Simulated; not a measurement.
# Amorphous P2O5: valence band and core levels, part 3 of 7

Aim: make a small model of amorphous P2O5 and see how disorder spreads its core levels and valence spectrum.

DFT, PBEsol, plane-wave PAW, scalar-relativistic; PAW set soft_1.

So far. Step 3 (Dynamics at 2200 K): Beyond half the shortest lattice vector, 4.3 Å, g(r) counts periodic images.

### Step 4. Dynamics at 1210 K

A short run with the thermostat set to 1210 K, starting from rest and too brief to equilibrate, lets it settle further; the cutoff and mesh are cut down, since only a plausible structure is wanted.

input.yaml reads:

```yaml
crystal:
  lattice:
    - [8.503513305, 0.0, 0.0]
    - [0.0, 8.503513305, 0.0]
    - [0.0, 0.0, 8.503513305]
  atoms:
    - { symbol: P, position: [0.4251490479, 0.3793419313, 0.4081884778] }
    - { symbol: P, position: [0.5193622301, 1.0635381359, 0.8418237731] }
    - { symbol: P, position: [0.6486266037, 0.3363594831, 0.6960617598] }
    - { symbol: P, position: [0.0315349438, 0.3236277675, 0.8056411297] }
    - { symbol: P, position: [0.8947233124, 0.0702119502, 0.1461600701] }
    - { symbol: P, position: [0.1792124032, 0.1538644233, 0.390326341] }
    - { symbol: P, position: [0.607025285, 0.462552536, 0.0810519645] }
    - { symbol: P, position: [0.9353984552, 0.8112064958, 0.4417036265] }
    - { symbol: P, position: [0.8679871503, 0.6049955897, 0.7060525965] }
    - { symbol: P, position: [0.3956001924, 0.3267857945, 0.8411770073] }
    - { symbol: P, position: [0.7018639831, 0.798940335, 1.0237660927] }
    - { symbol: P, position: [0.593782778, 0.9055219938, 0.4120886239] }
    - { symbol: O, position: [0.2309590055, 0.3175811176, 0.6878604768] }
    - { symbol: O, position: [0.7928664073, 0.9412012363, 0.4453770637] }
    - { symbol: O, position: [1.0640385207, 0.8377255167, 0.3362132008] }
    - { symbol: O, position: [0.664500746, 0.1136184659, 0.7437955026] }
    - { symbol: O, position: [0.5842790207, 0.9127015429, 0.9195164555] }
    - { symbol: O, position: [0.7655833114, 0.838229913, 0.1672358635] }
    - { symbol: O, position: [0.2972638962, 0.5051219747, 0.4403550313] }
    - { symbol: O, position: [0.246891544, 0.9227190495, 0.1808463242] }
    - { symbol: O, position: [-0.0372666235, 0.5830667086, 1.1457421585] }
    - { symbol: O, position: [0.3740619083, 1.0231530108, 0.7630578498] }
    - { symbol: O, position: [0.3445291534, 0.2199025461, 0.3195758061] }
    - { symbol: O, position: [0.1484262135, 0.9068109274, -0.0632191137] }
    - { symbol: O, position: [0.8197653481, 0.7589928109, 0.901287011] }
    - { symbol: O, position: [0.5390446176, 0.4095681261, 0.2531874481] }
    - { symbol: O, position: [0.9329470362, 1.2432461417, 0.6609077529] }
    - { symbol: O, position: [0.9376616238, 0.7526653427, 0.6195997469] }
    - { symbol: O, position: [0.6105438439, 0.6364279022, 0.0896404057] }
    - { symbol: O, position: [-0.1328014118, 0.6278735154, 0.3811341315] }
    - { symbol: O, position: [1.0285531753, 0.5133805648, 0.809273065] }
    - { symbol: O, position: [0.7270967602, 0.3681972354, 0.9960869351] }
    - { symbol: O, position: [0.5427359366, 0.8883907306, 0.5778100697] }
    - { symbol: O, position: [1.0154347893, 0.1795265062, 0.3202126568] }
    - { symbol: O, position: [0.0865405526, 0.5075864019, 0.1400144654] }
    - { symbol: O, position: [0.2166453878, -0.1777962825, 0.0917205286] }
    - { symbol: O, position: [0.1748601688, 1.0355673765, -0.0084780494] }
    - { symbol: O, position: [0.5339064741, 0.2990936713, 0.5235539496] }
    - { symbol: O, position: [-0.0218134923, 0.2282014215, -0.0558281109] }
    - { symbol: O, position: [0.1900986241, 1.0738832717, 0.5317179598] }
    - { symbol: O, position: [0.719856333, 0.116815063, 0.1553241655] }
    - { symbol: O, position: [0.4471803488, 0.4767173907, -0.0276139296] }
kpoints:
  mp_grid: { grid: [1, 1, 1] }
scf:
  occupations: { method: fermi_dirac, width: 0.1 }
  n_extra_bands: 27
hamiltonian:
  xc: pbesol
  pseudopotentials: { kind: paw, paw: { folder: soft_1 }, xc_functional: pbe }
output:
  forces: true
basis:
  ecutwfc: 320
md:
  timestep: 1.5
  n_steps: 396
  ensemble: nvt_langevin
  temperature: 1210
  seed: 2
```

Run with:

```console
$ dft run input.yaml --threads 8 --pin off --max-ram 23552MiB --backend cpu --events-out ev --progress --plain --runs-dir out
```

Numbers of over 12 decimals in the logs are rounded to 6 here.

Log:

```text
[...]
Crystal: 42 atoms, lattice volume = 614.887 Å³
Basis set: ecut = 320 eV, 8025 PW (Γ), exchange–correlation on 100×100×100 points (8 copies of the dense FFT grid, shifted against one another)
Bands: 147, of which v1, the nominal top of the filled ones, is band 120 counted from 1 (119 counted from 0)
Symmetry: 1 space group operations
k-points: 1
[...]
SCF iter   1: F=—  HF=-25682.062142 eV  |F-HF|=—  |Δ(HF+E_count)|=         —  Δρ=1.02e-1  dr2=7.49e1  ethr=3.10e-3  ⟨swp⟩=8.0  Hψ=771  notcnv=0  defer=7
[...]
SCF iter  29: F=-25667.452638 eV  HF=-25667.452638 eV  |F-HF|=1.69e-8  |Δ(HF+E_count)|=  2.62e-10  Δρ=1.94e-6  dr2=2.49e-8  ethr=1.75e-11  ⟨swp⟩=4.0  Hψ=424  notcnv=0
SCF 1 converged in 29 iterations: F = -25667.452638 eV  dr2 = 2.49e-8
[...]
md step     0: t =     0.00 fs  T =     0.0 K  F+E_penalty+E_count = -25667.45263785 eV  E_kin = 0.000000 eV  (29 SCF iters)
[...]
SCF iter  16: F=-25667.769953 eV  HF=-25667.769953 eV  |F-HF|=2.60e-8  |Δ(HF+E_count)|=  8.59e-10  Δρ=2.39e-6  dr2=4.12e-8  ethr=1.75e-11  ⟨swp⟩=4.0  Hψ=563  notcnv=0
SCF 2 converged in 16 iterations: F = -25667.769953 eV  dr2 = 4.12e-8
[...]
md step     1: t =     1.50 fs  T =    94.6 K  F+E_penalty+E_count = -25667.76995283 eV  E_kin = 0.513594 eV  (16 SCF iters)
[...]
SCF iter  18: F=-25668.602049 eV  HF=-25668.602049 eV  |F-HF|=2.66e-8  |Δ(HF+E_count)|=   6.56e-9  Δρ=2.16e-6  dr2=3.50e-8  ethr=1.75e-11  ⟨swp⟩=3.0  Hψ=558  notcnv=0
SCF 3 converged in 18 iterations: F = -25668.602049 eV  dr2 = 3.50e-8
[...]
md step     2: t =     3.00 fs  T =   284.0 K  F+E_penalty+E_count = -25668.60204903 eV  E_kin = 1.541779 eV  (18 SCF iters)
[... from here on, the SCF cycles and remarks between the steps are left out ...]
md step     3: t =     4.50 fs  T =   572.5 K  F+E_penalty+E_count = -25669.71681145 eV  E_kin = 3.108283 eV  (19 SCF iters)
md step     4: t =     6.00 fs  T =   818.6 K  F+E_penalty+E_count = -25670.81155260 eV  E_kin = 4.444063 eV  (20 SCF iters)
md step     5: t =     7.50 fs  T =   978.3 K  F+E_penalty+E_count = -25671.66210748 eV  E_kin = 5.311260 eV  (16 SCF iters)
md step     6: t =     9.00 fs  T =  1168.4 K  F+E_penalty+E_count = -25672.22044908 eV  E_kin = 6.343418 eV  (17 SCF iters)
md step     7: t =    10.50 fs  T =  1181.2 K  F+E_penalty+E_count = -25672.45920460 eV  E_kin = 6.412652 eV  (18 SCF iters)
md step     8: t =    12.00 fs  T =  1227.8 K  F+E_penalty+E_count = -25672.46318107 eV  E_kin = 6.665693 eV  (16 SCF iters)
md step     9: t =    13.50 fs  T =  1232.2 K  F+E_penalty+E_count = -25672.44284844 eV  E_kin = 6.689692 eV  (17 SCF iters)
md step    10: t =    15.00 fs  T =  1285.2 K  F+E_penalty+E_count = -25672.60434992 eV  E_kin = 6.977365 eV  (21 SCF iters)
md step    11: t =    16.50 fs  T =  1381.7 K  F+E_penalty+E_count = -25673.06809405 eV  E_kin = 7.501373 eV  (17 SCF iters)
md step    12: t =    18.00 fs  T =  1399.0 K  F+E_penalty+E_count = -25673.70135046 eV  E_kin = 7.595297 eV  (16 SCF iters)
md step    13: t =    19.50 fs  T =  1533.7 K  F+E_penalty+E_count = -25674.23915551 eV  E_kin = 8.326327 eV  (11 SCF iters)
md step    14: t =    21.00 fs  T =  1532.6 K  F+E_penalty+E_count = -25674.50709330 eV  E_kin = 8.320526 eV  (15 SCF iters)
md step    15: t =    22.50 fs  T =  1479.4 K  F+E_penalty+E_count = -25674.51190197 eV  E_kin = 8.031392 eV  (15 SCF iters)
md step    16: t =    24.00 fs  T =  1501.3 K  F+E_penalty+E_count = -25674.49279280 eV  E_kin = 8.150628 eV  (15 SCF iters)
md step    17: t =    25.50 fs  T =  1479.2 K  F+E_penalty+E_count = -25674.61269687 eV  E_kin = 8.030300 eV  (17 SCF iters)
md step    18: t =    27.00 fs  T =  1508.9 K  F+E_penalty+E_count = -25674.83870358 eV  E_kin = 8.191525 eV  (16 SCF iters)
md step    19: t =    28.50 fs  T =  1520.3 K  F+E_penalty+E_count = -25674.98943617 eV  E_kin = 8.253399 eV  (16 SCF iters)
md step    20: t =    30.00 fs  T =  1538.0 K  F+E_penalty+E_count = -25674.91442902 eV  E_kin = 8.349757 eV  (23 SCF iters)
md step    21: t =    31.50 fs  T =  1429.4 K  F+E_penalty+E_count = -25674.69047599 eV  E_kin = 7.760169 eV  (17 SCF iters)
md step    22: t =    33.00 fs  T =  1402.2 K  F+E_penalty+E_count = -25674.52839487 eV  E_kin = 7.612518 eV  (17 SCF iters)
md step    23: t =    34.50 fs  T =  1390.4 K  F+E_penalty+E_count = -25674.53329091 eV  E_kin = 7.548161 eV  (16 SCF iters)
md step    24: t =    36.00 fs  T =  1484.2 K  F+E_penalty+E_count = -25674.65814272 eV  E_kin = 8.057457 eV  (13 SCF iters)
md step    25: t =    37.50 fs  T =  1468.1 K  F+E_penalty+E_count = -25674.78391883 eV  E_kin = 7.969942 eV  (16 SCF iters)
md step    26: t =    39.00 fs  T =  1425.5 K  F+E_penalty+E_count = -25674.86283364 eV  E_kin = 7.738790 eV  (18 SCF iters)
md step    27: t =    40.50 fs  T =  1438.2 K  F+E_penalty+E_count = -25674.88022809 eV  E_kin = 7.807887 eV  (19 SCF iters)
md step    28: t =    42.00 fs  T =  1387.8 K  F+E_penalty+E_count = -25674.84890808 eV  E_kin = 7.534060 eV  (18 SCF iters)
md step    29: t =    43.50 fs  T =  1354.0 K  F+E_penalty+E_count = -25674.83877847 eV  E_kin = 7.351026 eV  (17 SCF iters)
md step    30: t =    45.00 fs  T =  1294.7 K  F+E_penalty+E_count = -25674.85660334 eV  E_kin = 7.028707 eV  (21 SCF iters)
md step    31: t =    46.50 fs  T =  1301.1 K  F+E_penalty+E_count = -25674.90260426 eV  E_kin = 7.063512 eV  (16 SCF iters)
md step    32: t =    48.00 fs  T =  1354.2 K  F+E_penalty+E_count = -25675.00231732 eV  E_kin = 7.351979 eV  (18 SCF iters)
md step    33: t =    49.50 fs  T =  1453.0 K  F+E_penalty+E_count = -25675.08982840 eV  E_kin = 7.888125 eV  (15 SCF iters)
md step    34: t =    51.00 fs  T =  1471.2 K  F+E_penalty+E_count = -25675.06073578 eV  E_kin = 7.987133 eV  (18 SCF iters)
md step    35: t =    52.50 fs  T =  1414.7 K  F+E_penalty+E_count = -25674.87269986 eV  E_kin = 7.680148 eV  (18 SCF iters)
SCF iter   1: F=—  HF=-25674.614508 eV  |F-HF|=—  |Δ(HF+E_count)|=         —  Δρ=1.36e-3  dr2=1.07e-2  ethr=2.87e-5  ⟨swp⟩=5.0  Hψ=389  notcnv=0  defer=14
[...]
SCF iter  18: F=-25674.612879 eV  HF=-25674.612879 eV  |F-HF|=1.11e-8  |Δ(HF+E_count)|=   5.93e-9  Δρ=2.14e-6  dr2=2.37e-8  ethr=1.75e-11  ⟨swp⟩=5.0  Hψ=476  notcnv=0
SCF 37 converged in 18 iterations: F = -25674.612879 eV  dr2 = 2.37e-8
md step    36: t =    54.00 fs  T =  1407.4 K  F+E_penalty+E_count = -25674.61287918 eV  E_kin = 7.640612 eV  (18 SCF iters)
SCF iter   1: F=—  HF=-25674.491140 eV  |F-HF|=—  |Δ(HF+E_count)|=         —  Δρ=1.50e-3  dr2=1.58e-2  ethr=4.47e-5  ⟨swp⟩=7.0  Hψ=366  notcnv=0  defer=11
[...]
SCF iter   3: F=—  HF=-25674.489313 eV  |F-HF|=—  |Δ(HF+E_count)|=   5.62e-4  Δρ=7.94e-4  dr2=2.80e-3  ethr=3.06e
```

Run time: 11 min. Hardware: 8 threads of Arm Neoverse V1, shared host; peak memory 0.5 GiB.

The trajectory, sampled:

| time (fs) | T (K) | potential (meV/atom) |
| --- | --- | --- |
| 0.0 | 0 | 0.0 |
| 39.0 | 1425 | -176.4 |
| 79.5 | 1362 | -196.5 |
| 118.5 | 1502 | -210.3 |
| 159.0 | 1327 | -219.4 |
| 198.0 | 1240 | -211.4 |
| 237.0 | 1147 | -201.9 |
| 277.5 | 1271 | -217.6 |
| 316.5 | 1215 | -251.0 |
| 357.0 | 1230 | -250.2 |
| 396.0 | 1149 | -263.1 |
| 435.0 | 1233 | -286.5 |
| 475.5 | 1202 | -290.3 |
| 514.5 | 1359 | -315.6 |
| 555.0 | 1096 | -296.3 |
| 594.0 | 1114 | -315.9 |

Mean square displacement at the end: P 0.90 Å², O 2.2 Å².

From the last frames. The pair distribution g(r) by r; read off at these points:

| r (Å) | O–O | O–P | P–P |
| --- | --- | --- | --- |
| 0.04 | 0 | 0 | 0 |
| 0.33 | 0 | 0 | 0 |
| 0.63 | 0 | 0 | 0 |
| 0.86 | 0 | 0 | 0 |
| 1.15 | 1.10 | 0 | 0 |
| 1.45 | 0 | 6.72 | 0 |
| 1.75 | 0.0597 | 2.09 | 0 |
| 1.97 | 0 | 0 | 0 |
| 2.27 | 0.851 | 0.0887 | 0.222 |
| 2.49 | 3.15 | 0.0367 | 0 |
| 2.57 | 2.30 | 0 | 0 |
| 2.86 | 1.07 | 0.334 | 4.03 |
| 3.09 | 1.09 | 0.455 | 2.39 |
| 3.39 | 0.398 | 1.31 | 0.398 |
| 3.68 | 1.09 | 1.41 | 0.337 |
| 3.98 | 0.922 | 1.56 | 0.793 |
| 4.06 | 1.38 | 0.986 | 0.347 |
| 4.20 | 1.00 | 1.16 | 0.323 |
| 4.28 | 1.49 | 1.21 | 0.312 |
| 4.43 | 1.35 | 0.617 | 1.17 |
| 4.50 | 1.26 | 0.676 | 1.01 |
| 4.72 | 1.52 | 1.16 | 0.972 |
| 4.80 | 1.09 | 1.28 | 0.694 |
| 5.10 | 0.921 | 1.11 | 0.747 |
| 5.32 | 1.04 | 1.00 | 1.17 |
| 5.62 | 0.851 | 0.984 | 1.99 |
| 5.92 | 0.841 | 0.966 | 0.457 |

Beyond half the shortest lattice vector, 4.3 Å, g(r) counts periodic images.

Numbers from this step:

* free energy: -25680.7217 eV
* energy at zero smearing: -25680.5270 eV
* smearing term TS: 0.3894 eV
* Fermi energy: 1.936 eV
* gap by band count: 0.1363 eV

[end of part 3 of 7]

[Logs are printed without paths, hosts, clocks, repeated set-up lines and the standing remarks that a program may print on its own settings, such as how far it seeks lower states.]

[Hosts, paths, dates, database ids (printed as entryN), source tags and the programs' standing remarks are cut or masked in the printed files.]

[Maps of the electrostatic potential energy from the program leave out the sawtooth potential of an applied field or a dipole correction, so their vacuum need not be flat; work functions include it.]
